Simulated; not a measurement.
# SiC/AlN/Zr: a contact from a semiconductor to a metal, part 3 of 5

Wanted: barrier heights, local density of states and T(E) for SiC/AlN/Zr. The semiconductor is SiC zinc blende(111), undoped, with its far face capped by hydrogen, and the metal is Zr hcp(0001), with AlN zinc blende(111) between them (whole bilayers). After relaxation the nearest pair at the metal is Zr–Al at 3.26 Å, at a slant. The common net has a side of 3.097 Å, which strains the semiconductor by +0.0 %, the layer between by -0.5 % and the metal by -4.1 %, against typed lattice constants near PBE's. The first steps treat the bulk crystals alone.

PBE DFT, plane waves, PAW files (the session's first sound run).

So far. Step 4 (Relaxation): The largest force component on a free atom ends at 0.0085 eV/Å. At one or more of this run's solves the program warned of density in the dipole ramp over its bound, where dipole, forces and levels can be off.

**5. T(E) from the semiconductor into the metal, atomic planes in the barrier 4, gap between the electrodes 7.83 Å**

This step: PBE DFT, plane waves, PAW files; ballistic transmission by layer matching between semi-infinite leads.

System of this step: SiC/AlN/Zr. The cell holds 31 atoms: 7 C, 7 Si, 2 N, 2 Al, 12 Zr and 1 H. Cell: a = 3.097 Å, b = 3.097 Å, c = 68.335 Å, α = 90.0°, β = 90.0°, γ = 120.0°. Regions: left electrode, 14 atoms (7 C and 7 Si); barrier, 4 atoms (2 N and 2 Al); right electrode, 12 atoms (12 Zr). Vacuum lies along c.

The semiconductor is one lead and the metal the other. The lead's open channels mark its band edges against the Fermi level.

input.yaml reads:

```yaml
crystal:
  lattice:
    - [3.097, 0.0, 0.0]
    - [-1.5485, 2.6820806755, 0.0]
    - [0.0, 0.0, 68.3348512148]
  atoms:
    - { symbol: C, position: [0.66666667, 0.33333333, 0.1185339524] }
    - { symbol: Si, position: [0.0, 0.0, 0.1277841274] }
    - { symbol: C, position: [0.0, 0.0, 0.1555380928] }
    - { symbol: Si, position: [0.33333333, 0.66666667, 0.1647882679] }
    - { symbol: C, position: [0.33333333, 0.66666667, 0.1925422333] }
    - { symbol: Si, position: [0.66666667, 0.33333333, 0.2017924083] }
    - { symbol: C, position: [0.66666667, 0.33333333, 0.2295463737] }
    - { symbol: Si, position: [0.0, 0.0, 0.2387965487] }
    - { symbol: C, position: [0.0, 0.0, 0.2665505141] }
    - { symbol: Si, position: [0.33333333, 0.66666667, 0.2758006892] }
    - { symbol: C, position: [0.33333333, 0.66666667, 0.3035546546] }
    - { symbol: Si, position: [0.66666667, 0.33333333, 0.3128048296] }
    - { symbol: C, position: [0.66666667, 0.33333333, 0.3407464525] }
    - { symbol: Si, position: [0.0, 0.0, 0.3494954478] }
    - { symbol: "N", position: [0.0, 0.0, 0.3758379519] }
    - { symbol: Al, position: [0.33333333, 0.66666667, 0.3860545907] }
    - { symbol: "N", position: [0.33333333, 0.66666667, 0.4132102393] }
    - { symbol: Al, position: [0.66666667, 0.33333333, 0.424105563] }
    - { symbol: Zr, position: [0.0, 0.0, 0.4640254956] }
    - { symbol: Zr, position: [0.33333333, 0.66666667, 0.5025895458] }
    - { symbol: Zr, position: [0.0, 0.0, 0.5421067904] }
    - { symbol: Zr, position: [0.33333333, 0.66666667, 0.5816019527] }
    - { symbol: Zr, position: [0.0, 0.0, 0.621097115] }
    - { symbol: Zr, position: [0.33333333, 0.66666667, 0.6605922773] }
    - { symbol: Zr, position: [0.0, 0.0, 0.7000874396] }
    - { symbol: Zr, position: [0.33333333, 0.66666667, 0.7395826019] }
    - { symbol: Zr, position: [0.0, 0.0, 0.7790777642] }
    - { symbol: Zr, position: [0.33333333, 0.66666667, 0.8185729264] }
    - { symbol: Zr, position: [0.0, 0.0, 0.8580680887] }
    - { symbol: Zr, position: [0.33333333, 0.66666667, 0.897563251] }
    - { symbol: H, position: [0.66666667, 0.33333333, 0.102436749] }
kpoints:
  mp_grid: { grid: [12, 12, 1] }
scf:
  occupations: { method: fermi_dirac, width: 0.1 }
  max_iter: 150
hamiltonian:
  xc: pbe
efield:
  axis: 3
  dipole_correction: true
output:
  transmission:
    kmesh: [18, 18]
    e_range: [-2.5, 2.5]
    de: 0.05
    leads: [[5, 7], [24, 26]]
  dos: { projected: true, e_range: [-6, 5], de: 0.05 }
  write_potential: true
  write_density: true
  volumetric_format: npy
  elf: true
```

On the command line:

```bash
dft run input.yaml --threads 4 --pin off --max-ram 16384MiB --backend cpu --events-out ev --progress --plain --runs-dir out
```

Numbers of over 12 decimals in the logs are rounded to 6 here.

Log:

```text
[...]
Crystal: 31 atoms, lattice volume = 567.617 Å³
Basis set: ecut = 420 eV, 11041 PW (Γ)
Bands: 140, of which v1, the nominal top of the filled ones, is band 109 counted from 1 (108 counted from 0)
Symmetry: 6 space group operations
[...]
k-points: 19 of 144 (time reversal used)
[...]
SCF iter   1: F=—  HF=-58279.006541 eV  |F-HF|=—  |Δ(HF+E_count)|=         —  Δρ=5.91e-3  dr2=4.21e1  ethr=1.77e-3  p=-0.028 e·Å  D=-8.89e-3 V/Å  ΔV_dip=0.61 eV  dr2_dipole=2.22e1  V_vac-E_F(+/−)=4.30/3.80 eV  ⟨swp⟩=8.5  Hψ=13056  notcnv=0  defer=11
[...]
SCF iter  20: F=-58278.699036 eV  HF=-58278.699036 eV  |F-HF|=2.68e-8  |Δ(HF+E_count)|=   6.32e-9  Δρ=1.06e-6  dr2=3.65e-8  ethr=4.61e-11  p=-0.068 e·Å  D=-2.15e-2 V/Å  ΔV_dip=1.47 eV  dr2_dipole=6.56e-9  V_vac-E_F(+/−)=4.13/2.76 eV  ⟨swp⟩=29.2  Hψ=8918  notcnv=0
[...]
SCF 1 converged in 20 iterations: F = -58278.699036 eV  dr2 = 3.65e-8
[...]
transmission: 222 of 2220 steps passed
transmission: 444 of 2220 steps passed
[...]
transmission: 2220 of 2220 steps passed
WARN: The output density's exchange-correlation potential varies sharply where the density is thin. Do not read a vacuum level from v_tot or v_xc, or from such a field of the output density. On a cell that repeats whose density bears no net charge and no dipole along the vacuum's axis use v_es (v_loc + v_h of the components); under efield.dipole_correction with no amplitude use v_es + v_field, which holds any externa [...]
SCF converged after 20 iterations
Free energy (F): -58278.699036 eV
[...]
Internal energy: -58278.187466 eV  (E = F + TS)
E sigma→0 (E₀):  -58278.443251 eV
Entropy (-TS):   -0.511570 eV (-16.502 meV/atom)
Fermi energy:    9.837552 eV
Dipole field:    D = -0.021474 V/Å  (p = -0.067361 e·Å, saw-weighted, corrected)
Work function:   Φ+ = 4.1227 eV (in doubt: plateau slope 6.9e-1 eV/Å)   Φ− = 2.7604 eV
[...]
--- Band table (eV; the first three rows and the last of 19) ---
  k-point 0: bands = [... 105 lower, 10.1293, 10.1773, 10.3581, 10.4950, 10.8793, 10.8793, 10.8846, 10.8846, ... 27 higher]
  k-point 1: bands = [... 105 lower, 10.0696, 10.1080, 10.1362, 10.2091, 10.6301, 10.6451, 10.6823, 10.7244, ... 27 higher]
  k-point 2: bands = [... 105 lower, 9.7999, 9.8446, 9.9047, 9.9427, 10.1109, 10.1697, 10.2917, 10.3447, ... 27 higher]
  k-point 18: bands = [... 105 lower, 8.9938, 9.0491, 9.2565, 9.9166, 9.9467, 9.9547, 9.9572, 9.9654, ... 27 higher]
--- Transmission ---
  basis      : 73 plane waves across, 60 finite elements along
  points     : 37, standing for a mesh of 18 x 18
  energies   : 101 from -2.500000 to 2.500000 eV about the Fermi level, 0.050000 eV apart; the leads are filled to 0.000000 eV, and channels, transmission and decay are at 0.000000 eV
  crystal 0  : C1Si1, at the sites [5, 7], period 2.5287 Å, over 15.17 Å; its Hamiltonian steps by up to 110.2 meV: too much for a lead, lay more layers or, if its atoms are ordered, name the step of that order
    offset         : up to 0.0000 Å between an atom of the period and one for which it stands
    channels       : 2.777778e-2 a spin
    conductance    : none, the energies end too early or step too widely for 300 K: set another output.transmission.e_range or a lower de, or, where they end at an eighth of basis.ecutwfc, a higher one
    slowest decay  : 0.0729 /Å at (0.4444, 0.0556)
  crystal 1  : Zr2, at the sites [24, 26], period 5.3978 Å, over 29.69 Å; its Hamiltonian steps by up to 16.7 meV
[...]
channels       : 6.820988e-1 a spin
[...]
slowest decay  : 0.0018 /Å at (0.1111, 0.1111)
  junction   : crystal 0 to crystal 1, 16.95 to 45.79 Å
    transmission   : 1.326099e-2 a spin
[...]
```

Wall time 3.7 min (4 threads of Arm Neoverse V2, shared host); peak memory 2.9 GiB.

Numbers from this step:

```
free energy                                         : -58278.6990 eV
Fermi energy                                        : 9.838 eV
level to which the leads are filled                 : 0 eV from the Fermi level
transmission at the Fermi level (a spin, zone mean) : 0.01326
channels of the lower lead                          : 0.02778
channels of the upper lead                          : 0.6821
potential step in the lower lead                    : 110.2 meV
potential step in the upper lead                    : 16.7 meV
```

One spin. Table of transmission, zone mean by energy, zero at the Fermi level:

| energy (eV) | transmission, zone mean |
| --- | --- |
| -2.400 | 0.0128 |
| -2.200 | 0.00699 |
| -2.000 | 0.00167 |
| -1.800 | 1.8e-4 |
| -1.600 | 0 |
| -1.400 | 0 |
| -1.200 | 0 |
| -1.000 | 0 |
| -0.800 | 0 |
| -0.600 | 0 |
| -0.400 | 0 |
| -0.200 | 0 |
| 0.000 | 0.0133 |
| 0.200 | 0.00524 |
| 0.400 | 0 |
| 0.600 | 0.111 |
| 0.800 | 0.156 |
| 1.000 | 0.150 |
| 1.200 | 0.194 |
| 1.400 | 0.192 |
| 1.500 | 0.240 |
| 1.600 | 0.184 |
| 1.800 | 0.133 |
| 1.850 | 0.149 |
| 2.000 | 0.0929 |
| 2.200 | 0.0643 |
| 2.400 | 0.0793 |
| 2.450 | 0.0941 |

One spin. Open channels, zone mean against energy, zero at the Fermi level:

| energy (eV) | lower lead | upper lead |
| --- | --- | --- |
| -2.400 | 0.824 | 0.833 |
| -2.200 | 0.657 | 0.843 |
| -2.000 | 0.435 | 0.75 |
| -1.800 | 0.287 | 0.590 |
| -1.600 | 0.102 | 0.515 |
| -1.400 | 0 | 0.645 |
| -1.200 | 0 | 0.806 |
| -1.000 | 0 | 0.954 |
| -0.800 | 0 | 1.18 |
| -0.600 | 0 | 1.32 |
| -0.400 | 0 | 0.917 |
| -0.200 | 0 | 0.682 |
| 0.000 | 0.0278 | 0.682 |
| 0.200 | 0.0648 | 1.13 |
| 0.400 | 0.120 | 1.21 |
| 0.600 | 0.176 | 1.16 |
| 0.800 | 0.213 | 1.10 |
| 1.000 | 0.306 | 0.880 |
| 1.200 | 0.343 | 0.858 |
| 1.400 | 0.361 | 1.02 |
| 1.600 | 0.472 | 0.997 |
| 1.800 | 0.565 | 1.13 |
| 2.000 | 0.602 | 1.29 |
| 2.200 | 0.639 | 1.20 |
| 2.400 | 0.843 | 1.13 |

Transmission over k1 and k2. At 0.0000 eV from the Fermi level.

Ten even steps from '0' (0.000) to '9' (0.585):
```
070000000700000000
000000000000000000
000000000000000000
000000000000000000
000000000000000000
000000000000000000
000000000000000000
000000000000000000
970000000000000007
000000000000000000
000000000000000000
000000000000000000
000000000000000000
000000000000000000
000000000000000000
000000000000000000
000000000700000007
900000000900000000
```
Columns: k1 (b1) from -0.5 to 0.444; rows upwards: k2 (b2) from -0.5 to 0.444.

Projected DOS an atom over height of the atomic layer and energy from the Fermi level. Layers: H C Si C Si C Si C Si C Si C Si C Si N Al N Al Zr Zr Zr Zr Zr Zr Zr Zr Zr Zr Zr Zr; projections on atoms miss part of the total, and the computed bands can run out at the top of the range; a column is the mean of 2 neighbouring layers, the last of those left over.

Ten even steps from '0' (0.00 states/eV) to '9' (2.10 states/eV), each cell a mean:
```
0000000002344346
0000000002555556
0000000003655555
0000000003556555
0000000004777778
0000000004778769
0000000002333449
0000000004655557
0000000002566677
0000000004666666
0000000003434434
1011000003666665
1111110003655565
1222211022544442
1222222021222221
1222222130111111
1322222220000000
1222222330000000
1222222330000000
1121122320000000
1111122310000000
2111212310000000
```
Columns: height of the atomic layer (Å) from 7.55 to 61.3 (not evenly spaced); rows upwards: energy from the Fermi level (eV) from -6 to 2.45.

Valence density in the ca plane at fractional y = 0.667, with atoms of Si and C and Al and N and Zr within 0.2 Å of it. It is the smooth field of the valence electrons, not physical close to the nuclei.

Ten steps, logarithmic in the rise over the least value, from '0' (0.1 e/Å³) to '9' (3.9 e/Å³), each cell a mean:
```
34566543455431123332222346664323333322346653
34566543455431112332222346664323333322346653
23455433344432245543222234543333565432345543
11233221233223567764211223333335898743333333
10011100121014689985211123333347999863333333
10011100121004689985211123333347999963333333
11233211233223568864211223333336899743333333
23455432344432345543222234543333566432335543
```
Columns run along c (16.0 Å, from fractional 0.33 to 0.56 of the cell), rows up along a (3.1 Å). Atoms in or near the plane, at fractional coordinates: Al at (0.39, 0.33), N at (0.41, 0.33), Zr at (0.50, 0.33).

Electrostatic potential energy in the ca plane at fractional y = 0.667, with atoms of Si and C and Al and N and Zr within 0.2 Å of it. With pseudopotentials it is smooth inside the atoms' cores, unlike the true potential.

Ten even steps from '0' (-36 eV) to '9' (13 eV), each cell a mean:
```
99999999999999999999998777899889999987778988
99999999999999999999998777899889999987678987
99999999999999999999998888999877899988889998
99999999999999999999999999998631478656899999
99999999999999999999999999997300066101799999
99999999999999999999999999997200056100799999
99999999999999999999999999998521378535899999
99999999999999999999999888999877789988889998
```
Columns run along c (16.0 Å, from fractional 0.00 to 0.23 of the cell; values clipped at the 3rd and 97th percentile), rows up along a (3.1 Å). Atoms in or near the plane, at fractional coordinates: Si at (0.16, 0.33), C at (0.19, 0.33).

ELF in the ca plane at fractional y = 0.667, with atoms of Si and C and Al and N and Zr within 0.2 Å of it. It is the smooth field of the valence electrons, not physical close to the nuclei.

Ten even steps from '0' (0.00) to '9' (0.92), each cell a mean:
```
00000000000000001344579984346776311355434579
00000000000000001345579985346776301245334689
00000000000000000122357873236787324688732357
00000000000000000000123431124664378788841123
00000000000000000000000100013222499625741000
00000000000000000000000000013222499515741000
00000000000000000000012321124653378778841012
00000000000000000112247863235787434688732357
```
Columns run along c (16.0 Å, from fractional 0.00 to 0.23 of the cell), rows up along a (3.1 Å). Atoms in or near the plane, at fractional coordinates: Si at (0.16, 0.33), C at (0.19, 0.33).

The semiconductor's channels close between -1.55 and -0.10 eV. In the worse lead the potential repeats within 110 meV, which the program flags as too much for a lead, so a field runs through the lead, as a polar stacking gives, or the lead is short. At one or more of this run's solves the program warned of density in the dipole ramp over its bound, where dipole, forces and levels can be off.

[end of part 3 of 5]

[Logs are printed without paths, hosts, clocks, repeated set-up lines and the standing remarks that a program may print on its own settings, such as how far it seeks lower states.]

[Hosts, paths, dates, database ids (printed as entryN), source tags and the programs' standing remarks are cut or masked in the printed files.]
